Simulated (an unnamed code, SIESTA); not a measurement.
# Time per step and memory for a 240-atom cell of K₂Si₃O₇ glass, extrapolated from two smaller cells

A glass has no unit cell. For 75SiO₂-25K₂O I have to choose a periodic box, and a small one forces the silicate network and the potassium ions to repeat too soon. Before going to 240 atoms I want to know what the larger box costs, and at what size diagonalisation begins to dominate. I have timings for 60 and 120 atoms, made with the same program, basis and hardware. The two larger cells are slightly altered repeats of the 60-atom one, so they serve to measure cost and not to improve the model of the glass. The run of the 240-atom cell then serves as the check.

| quantity | symbol | value | unit | origin |
| --- | --- | --- | --- | --- |
| method | method | SIESTA, double zeta with polarisation | – | setting of the run |
| hardware of all runs | host | Arm Neoverse V1, 4 processes, 4 threads in all, host possibly shared | – | computed [1] |
| self-consistency steps, cells 1 to 3 | N_it | 13; 13; 13 | – | computed [1] |
| atoms in cell 1 | N_1 | 60 | – | from the cell |
| wall time per step (whole run over steps), cell 1 | t_1 | 4.02 | s | computed [1] |
| peak memory, cell 1 | M_1 | 1.76 | GiB | computed [1] |
| basis functions, cell 1 | n_1 | 740 | – | computed [1] |
| atoms in cell 2 | N_2 | 120 | – | from the cell |
| wall time per step (whole run over steps), cell 2 | t_2 | 8.42 | s | computed [1] |
| peak memory, cell 2 | M_2 | 2.67 | GiB | computed [1] |
| basis functions, cell 2 | n_2 | 1480 | – | computed [1] |
| atoms in cell 3 | N_3 | 240 | – | from the cell |

[1] Computed: SIESTA 5.4.2, Kohn-Sham DFT, PBE, PseudoDojo 0.4.1 norm-conserving pseudopotentials (converted to PSML), numerical atomic orbitals (DZP), diagonalisation.

## What should grow, and how fast

Each local basis function overlaps only with neighbours inside a fixed radius. At fixed density the number of non-zero matrix elements therefore grows as the number of atoms N, and so does the number of grid points. Diagonalising a dense matrix of n functions takes a number of operations ∝ n³, and at fixed composition n ∝ N. Keeping only these two kinds of work, I write

t = aN + cN³

This leaves out any cost independent of size, and it assumes that the processors work equally efficiently on small and large matrices. The local exponent is

d ln t / d ln N = (aN + 3cN³)/(aN + cN³)

It rises from one to three and equals two where the terms are equal, at N = √(a/c).

The cruder alternative is a single power law, t ∝ N^p, with p frozen at its value between the two small cells. Two timings fix either law but cannot test it.

## Time per step

The exponent between cells 1 and 2 is

p = ln(8.42/4.02)/ln(120/60) = 0.7393/0.6931 = 1.07

Carried on to 240 atoms, it gives

t₃(power law) = 8.42 s × (240/120)^1.07 = 17.7 s

For the two-term law I divide each time by its number of atoms and subtract, which removes a:

c = (8.42/120 − 4.02/60)/(120² − 60²) s = 0.003167/10800 s = 2.93×10⁻⁷ s

a = 4.02/60 s − 2.93×10⁻⁷ s × 60² = 0.0659 s

t₃(two terms) = 0.0659 s × 240 + 2.93×10⁻⁷ s × 240³ = 19.9 s

The terms are equal at

N× = √(0.0659/(2.93×10⁻⁷)) = 470 atoms

All three cells lie below this size.

## Memory

The basis grows in proportion to the atoms:

n₃ = 1480 + (1480 − 740) × (240 − 120)/(120 − 60) = 2960

One dense real matrix of that size, at 8 bytes per element, takes

M(dense) = 8 × 2960²/2²⁰ MiB = 66.8 MiB

For the peak memory I try a constant plus either a quadratic or a linear term:

M₃(quadratic) = 2.67 GiB + 0.91 GiB × (240² − 120²)/(120² − 60²) = 6.3 GiB

M₃(linear) = 2.67 GiB + 0.91 GiB × (240 − 120)/(120 − 60) = 4.5 GiB

The dense matrix tells me which to prefer. In cell 2 it is a quarter as large, under 20 MiB, so dozens of such matrices would be needed to explain the growth of 0.91 GiB between the small cells. Most of that growth must come from storage that is linear in size, such as grid arrays and sparse matrices. I therefore expect the linear figure to be the better one.

| step | symbol | value | unit |
| --- | --- | --- | --- |
| exponent between cells 1 and 2 | p | 1.07 | – |
| time per step of cell 3, power law | t_3^(p) | 17.7 | s |
| cubic coefficient | c | 2.93×10⁻⁷ | s |
| linear coefficient | a | 0.0659 | s |
| time per step of cell 3, two terms | t_3^(2) | 19.9 | s |
| size at which the two terms are equal | N_× | 470 | atoms |
| memory of cell 3, constant plus quadratic | M_3^(2) | 6.3 | GiB |
| memory of cell 3, constant plus linear | M_3^(1) | 4.5 | GiB |
| basis functions of cell 3, linear in the atoms | n_3 | 2960 | – |
| one dense real matrix of that size | M_dense | 66.8 | MiB |

## Against the run of the large cell

The reference is the wall time and peak memory of the 240-atom SIESTA run itself.

| quantity | by hand | reference | unit | hand value less reference |
| --- | --- | --- | --- | --- |
| basis functions, against the program's count | 2960 | 2960 (a) | – | 0 (+0.0 %) |
| time per step, power law, against the measured time of cell 3 | 17.7 | 19.9 (a) | s | −2.20 (−11.1 %) |
| time per step, two terms | 19.9 | 19.9 (a) | s | 0 (+0.0 %) |
| peak memory, quadratic | 6.3 | 4.7 (a) | GiB | +1.60 (+34 %) |
| peak memory, linear | 4.5 | 4.7 (a) | GiB | −0.20 (−4.3 %) |

(a) Full calculation, as in [1].

The basis count had to come out right for cells of equal composition, so it checks only the bookkeeping.

The power law falls 11 % below the run, while the two-term law meets it to the digits shown. Wall times on a host that may have been shared can scatter by up to tens of per cent, so the run rules out neither. The two-term law's agreement to the last digit is luck at that level, and the comparison cannot choose between the laws. I prefer the two-term form for larger cells because diagonalisation must eventually win, which a frozen exponent near one cannot show.

For memory the linear law is clearly better, though it falls 0.2 GiB short. A modest quadratic part would have that sign. A dense matrix that quadruples at each doubling exceeds the straight line through cells 1 and 2 by 3/8 of its final size, here about 25 MiB. Some eight matrices or work arrays of that kind would close the gap. That is a plausible number, but the identification is conjecture.

## What limits the accuracy

The weak inputs are the two short timings. Because the sizes double, the two-term prediction can be rearranged as

t₃ = 10t₂ − 16t₁

An error of 1 % in t₂ thus moves t₃ by about 4 %, and 1 % in t₁ moves it by about 3 % the other way. The power law is gentler: t₃ = t₂²/t₁, so the same errors give 2 % and 1 %.

The crossover is much less certain. The cubic coefficient is proportional to t₂ − 2t₁ = 8.42 s − 2 × 4.02 s = 0.38 s, which is less than 5 % of t₂. A timing error of that size could remove the cubic term or double it, and N× varies roughly as c^(−1/2).

There is also a bias of known sign. The time per step is the whole run divided by its 13 steps, so it includes set-up and forces. Any part of this that does not grow with the cell lowers t₂ − 2t₁ and hides cubic work. A fixed cost of 0.38 s per step, about 5 s over the run, would mean that the true c is twice my value and the crossover lies a little above 300 atoms.

So the small cells show an exponent indistinguishable from one. For 240 atoms I would plan on about 20 s per step and 4.5 to 5 GiB. The cubic part probably takes over at several hundred atoms, but these timings set no firm upper limit. To fix that size I would time the diagonalisation separately, on an unshared host.
